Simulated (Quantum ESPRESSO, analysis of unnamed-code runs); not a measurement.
# Te_Si in Si (Fd-3m): configuration coordinates (+1/0) (Quantum ESPRESSO), part 2 of 2

How strongly does a change of charge (+1/0) at Te_Si couple to the lattice of Si (Fd-3m)? Model: a cell of 64 host atoms with 1 Si taken out and 1 Te put in.

Quantum ESPRESSO 7.5; Quantum ESPRESSO plane-wave DFT, PBE, GBRV 1.5 PBE potentials; two charge states of a defect supercell and the line between their minima.

So far: The starting structure; Relaxation at charge +1.

## 3. Relaxation at charge 0

Level of this step: Quantum ESPRESSO plane-wave DFT, PBE, GBRV 1.5 PBE potentials; relaxation of all atoms of a defect supercell at fixed charge in a uniform background (Quantum ESPRESSO).

The state with one electron more starts from the ideal cell with other random displacements.

pw.in reads:

```
&CONTROL
  calculation = 'relax'
  prefix = 'pwscf'
  outdir = './tmp'
  pseudo_dir = './pseudo'
  tprnfor = .true.
  disk_io = 'low'
  nstep = 90
  forc_conv_thr = 0.00047
  etot_conv_thr = 0.0001
/
&SYSTEM
  ibrav = 0
  A = 10.93646894
  nat = 64
  ntyp = 2
  ecutwfc = 45
  ecutrho = 360
  nbnd = 137
  occupations = 'smearing'
  smearing = 'fd'
  degauss = 0.00073499
  nosym = .true.
/
&ELECTRONS
  conv_thr = 6d-08
  electron_maxstep = 100
  mixing_beta = 0.5
/
&IONS
  ion_dynamics = 'bfgs'
/
ATOMIC_SPECIES
Si    28.0850 si_pbe_v1.uspp.F.UPF
Te   127.6000 te_pbe_v1.uspp.F.UPF
CELL_PARAMETERS alat
   0.9999999998    0.0000000000    0.0000000000
   0.0000000000    0.9999999998    0.0000000000
   0.0000000000    0.0000000000    0.9999999998
ATOMIC_POSITIONS alat
Si     0.0015793759    0.0006243123    0.0017057769
Si     0.0028809271    0.2497190268    0.2504083449
[... 13 atom lines left out ...]
Si     0.3746336515    0.3729542937    0.6245418364
[... 2 atom lines left out ...]
Si     0.2529317266    0.4987258575    0.2526511088
[... 3 atom lines left out ...]
Si     0.3731305408    0.6224536297    0.3727400665
[... 14 atom lines left out ...]
Si     0.6268032013    0.3758878800    0.3758004175
[... 18 atom lines left out ...]
Te     0.4978677940    0.5002720331    0.4987233012
[... 3 atom lines left out ...]
Si     0.6267395347    0.6260994394    0.6258317641
[... 2 atom lines left out ...]
Si     0.8752076119    0.8760988919    0.6280529743
K_POINTS gamma
```

Started as:

```sh
> OMP_NUM_THREADS=1 mpirun -n 4 pw.x -in pw.in > pw.out
```

Log:

```text
[shortened: banners, details of potentials and solvers, and blank lines are left out]
[banner, memory and clock lines left out]
     gamma-point specific algorithms are used
     bravais-lattice index     =            0
     lattice parameter (alat)  =      20.6669  a.u.
     unit-cell volume          =    8827.3017 (a.u.)^3
     number of atoms/cell      =           64
     number of atomic types    =            2
     number of electrons       =       258.00
     number of Kohn-Sham states=          137
     kinetic-energy cutoff     =      45.0000  Ry
     charge density cutoff     =     360.0000  Ry
     scf convergence threshold =      6.0E-08
     mixing beta               =       0.5000
     number of iterations used =            8  plain     mixing
     energy convergence thresh.=      1.0E-04
     force convergence thresh. =      4.7E-04
     Exchange-correlation= SLA  PW   PBE  PBE
                           (   1   4   3   4   0   0   0)
     nstep                     =           90
     crystal axes: (cart. coord. in units of alat)
               a(1) = (   1.000000   0.000000   0.000000 )
               a(2) = (   0.000000   1.000000   0.000000 )
               a(3) = (   0.000000   0.000000   1.000000 )
     PseudoPot. # 1 for Si read from file:
     si_pbe_v1.uspp.F.UPF
     Pseudo is Ultrasoft + core correction, Zval =  4.0
[...]
PseudoPot. # 2 for Te read from file:
     te_pbe_v1.uspp.F.UPF
     Pseudo is Ultrasoft + core correction, Zval =  6.0
[...]
atomic species   valence    mass     pseudopotential
     Si                4.00    28.08500     Si( 1.00)
[...]
Total force =     0.002893     Total SCF correction =     0.000020
[...]
number of scf cycles    =  13
     number of bfgs steps    =  12
     energy             old  =    -630.5189688655 Ry
     energy             new  =    -630.5189885022 Ry
     CASE: energy            _new < energy            _old
     new trust radius        =       0.0024556122 bohr
[...]
ATOMIC_POSITIONS (alat)
Si               0.0003122451       -0.0002496777        0.0001359088
[...]
Self-consistent Calculation
     iteration #  1     ecut=    45.00 Ry     beta= 0.50
     total energy              =    -630.51900100 Ry
     estimated scf accuracy    <       0.00000274 Ry
     iteration #  2     ecut=    45.00 Ry     beta= 0.50
[...]
total energy              =    -630.51900147 Ry
     estimated scf accuracy    <          6.2E-10 Ry
     iteration #  8     ecut=    45.00 Ry     beta= 0.50
[...]
k = 0.0000 0.0000 0.0000 ( 22513 PWs)   bands (ev):
    -6.3594  -5.5409  -4.7448  -4.7441  -4.7437  -4.6583  -4.6581  -4.3002
[...]
the Fermi energy is     6.5449 ev
!    total energy              =    -630.51900147 Ry
     estimated scf accuracy    <          3.6E-11 Ry
[...]
convergence has been achieved in   8 iterations
     Forces acting on atoms (cartesian axes, Ry/au):
     atom    1 type  1   force =     0.00005030    0.00001555    0.00008658
[...]
Total force =     0.002320     Total SCF correction =     0.000008
[...]
bfgs converged in  14 scf cycles and  13 bfgs steps
[...]
End of BFGS Geometry Optimization
     Final energy             =    -630.5190014670 Ry
[...]
ATOMIC_POSITIONS (alat)
Si               0.0003122451       -0.0002496777        0.0001359088
```

The steps of the relaxation:

| step | energy less that of the first step (eV) |
| --- | --- |
| 0 | 0.0000 |
| 1 | -1.1271 |
| 2 | -1.9239 |
| 3 | -2.3526 |
| 4 | -2.4247 |
| 5 | -2.4638 |
| 6 | -2.4805 |
| 7 | -2.4879 |
| 8 | -2.4907 |
| 9 | -2.4919 |
| 10 | -2.4926 |
| 11 | -2.4931 |
| 12 | -2.4933 |
| 13 | -2.4935 |

The atoms that moved most (Å):

```
atom      dx      dy      dz  length
Si23  -0.186   0.229  -0.182   0.346
Si38   0.185  -0.210  -0.203   0.346
Si16  -0.192  -0.185   0.204   0.336
Si61   0.186   0.188   0.192   0.327
Si19  -0.069  -0.006  -0.069   0.098
Si27  -0.043   0.052   0.052   0.085
Si59   0.027  -0.018   0.070   0.077
Si34  -0.008  -0.060  -0.032   0.069
```

Levels next to the filling edge at the end (bands from 1, the run's own zero):

| spin | band | energy (eV) | filled by count |
| --- | --- | --- | --- |
| both | 125 | 4.957 | yes |
| both | 126 | 6.050 | yes |
| both | 127 | 6.051 | yes |
| both | 128 | 6.052 | yes |
| both | 129 | 6.290 | yes |
| both | 130 | 6.798 | no |
| both | 131 | 6.799 | no |
| both | 132 | 6.800 | no |
| both | 133 | 6.920 | no |
| both | 134 | 6.921 | no |

First to last step the energy falls by 2.493 eV; the largest move, 0.35 Å, is that of Si23 and 1 other atom alike.

## 4. Single points along the line

The straight line between the two minima reduces the change of structure to one coordinate; points past both ends test how harmonic the wells are.

R(λ) = R₀ + λ (R₁ − R₀), centre of mass held: λ = 0 is the minimum of charge 0, λ = 1 that of charge +1. One of the runs, charge +1 at λ = 0:

pw.in reads:

```
&CONTROL
  calculation = 'scf'
  prefix = 'pwscf'
  outdir = './tmp'
  pseudo_dir = './pseudo'
  tprnfor = .true.
  disk_io = 'low'
/
&SYSTEM
  ibrav = 0
  A = 10.93646894
  nat = 64
  ntyp = 2
  ecutwfc = 45
  ecutrho = 360
  nbnd = 137
  occupations = 'smearing'
  smearing = 'fd'
  degauss = 0.00073499
  nspin = 2
  starting_magnetization(1) = 0.125
  starting_magnetization(2) = 0.0833
  tot_magnetization = 1
  tot_charge = 1
  nosym = .true.
/
&ELECTRONS
  conv_thr = 6d-08
  electron_maxstep = 100
  mixing_beta = 0.3
  startingpot = 'file'
  startingwfc = 'file'
/
ATOMIC_SPECIES
Si    28.0850 si_pbe_v1.uspp.F.UPF
Te   127.6000 te_pbe_v1.uspp.F.UPF
CELL_PARAMETERS alat
   0.9999999998    0.0000000000    0.0000000000
   0.0000000000    0.9999999998    0.0000000000
   0.0000000000    0.0000000000    0.9999999998
ATOMIC_POSITIONS alat
Si     0.0003122451   -0.0002496777    0.0001359088
Si    -0.0002586409    0.2495794139    0.2500023535
[... 13 atom lines left out ...]
Si     0.3571157793    0.3560189512    0.6431822501
[... 6 atom lines left out ...]
Si     0.3561491700    0.6434150659    0.3561255202
[... 4 atom lines left out ...]
Si     0.2467686427    0.7528012657    0.5017523733
[... 9 atom lines left out ...]
Si     0.6436923681    0.3567005925    0.3572173993
[... 18 atom lines left out ...]
Te     0.4999282476    0.5001876458    0.4998906931
[... 3 atom lines left out ...]
Si     0.6437596871    0.6432947590    0.6433736402
[... 2 atom lines left out ...]
Si     0.8759526997    0.8752207258    0.6260770225
K_POINTS gamma
```

Log:

```text
[shortened: banners, details of potentials and solvers, and blank lines are left out]
[banner, memory and clock lines left out]
     gamma-point specific algorithms are used
     bravais-lattice index     =            0
     lattice parameter (alat)  =      20.6669  a.u.
     unit-cell volume          =    8827.3017 (a.u.)^3
     number of atoms/cell      =           64
     number of atomic types    =            2
     number of electrons       =       257.00 (up: 129.00, down: 128.00)
     number of Kohn-Sham states=          137
     kinetic-energy cutoff     =      45.0000  Ry
     charge density cutoff     =     360.0000  Ry
     scf convergence threshold =      6.0E-08
     mixing beta               =       0.3000
     number of iterations used =            8  plain     mixing
     Exchange-correlation= SLA  PW   PBE  PBE
                           (   1   4   3   4   0   0   0)
     crystal axes: (cart. coord. in units of alat)
[...]
total energy              =    -630.94267601 Ry
     estimated scf accuracy    <       0.20641810 Ry
     total magnetization       =     1.00 Bohr mag/cell
[...]
iteration # 11     ecut=    45.00 Ry     beta= 0.30
[...]
k = 0.0000 0.0000 0.0000 ( 22513 PWs)   bands (ev):
    -6.4777  -5.5412  -4.7613  -4.7599  -4.7590  -4.6392  -4.6390  -4.2666
[...]
k = 0.0000 0.0000 0.0000 ( 22513 PWs)   bands (ev):
    -6.4473  -5.5294  -4.7339  -4.7329  -4.7324  -4.6309  -4.6307  -4.2615
[...]
the spin up/dw Fermi energies are     6.4098    6.2065 ev
!    total energy              =    -630.98289773 Ry
     estimated scf accuracy    <       0.00000002 Ry
[...]
total magnetization       =     1.00 Bohr mag/cell
     absolute magnetization    =     1.20 Bohr mag/cell
     convergence has been achieved in  11 iterations
     Forces acting on atoms (cartesian axes, Ry/au):
     atom    1 type  1   force =     0.00004566    0.00001989    0.00008579
[...]
Total force =     0.040266     Total SCF correction =     0.000239
```

Energies over each state's relaxed minimum (eV):

```csv
λ,Q (amu½ Å),charge +1,charge 0
-0.4,-0.198,0.0852,0.0076
0,0.000,0.0435,0.0000
0.5,0.247,0.0107,0.0096
1,0.495,0.0000,0.0411
1.4,0.693,0.0078,0.0824
```

## 5. Configuration-coordinate diagram

Each curve is fitted by a parabola E = ½ Ω² Q² through its minimum; S = relaxation energy / ħΩ.

ΔQ = 0.495 amu½ Å, ΔR = 0.093 Å, modal mass 28.2 amu.

| state | ħΩ (meV) | relaxation energy (eV) | S | largest miss (meV) |
| --- | --- | --- | --- | --- |
| charge +1 | 38.5 | 0.043 | 1.13 | 0.8 |
| charge 0 | 37.8 | 0.041 | 1.09 | 0.9 |

## 6. What came out

```yaml
delta_q: 0.49 amu½ Å
relaxation_energy_of_charge_plus_1: 0.04 eV
relaxation_energy_of_charge_0: 0.04 eV
huang_rhys_factor_of_charge_0: 1.1
```

The change of charge moves the atoms by ΔQ = 0.49 amu½ Å, and the cell's lattice takes up 0.04 eV (charge +1) and 0.04 eV (charge 0). From the minimum of charge 0 to that of charge +1 the largest moves are 0.03 to 0.04 Å, by 4 Si atoms, 2.7 Å from the defect's centre. These are differences at fixed charge from uncorrected cell energies; ions beyond the cell can't answer, so in an ionic host they are too small. No level is placed here, since that needs the host's edges and a correction. Limits: one start from small random displacements, which can miss a deeper distorted minimum; one cell of 64 atoms at the zone centre, images 10.9 Å apart; that one point can miss the host's band edges, so a level near an edge may be bound by the sampling alone; PBE makes the gap too small and tends to spread out bound carriers; no spin–orbit coupling, which matters for the heavy atoms here.

[Logs are printed without paths, hosts, clocks, repeated set-up lines and the standing remarks that a program may print on its own settings, such as how far it seeks lower states.]

[Hosts, paths, dates, database ids (printed as entryN), source tags and the programs' standing remarks are cut or masked in the printed files.]
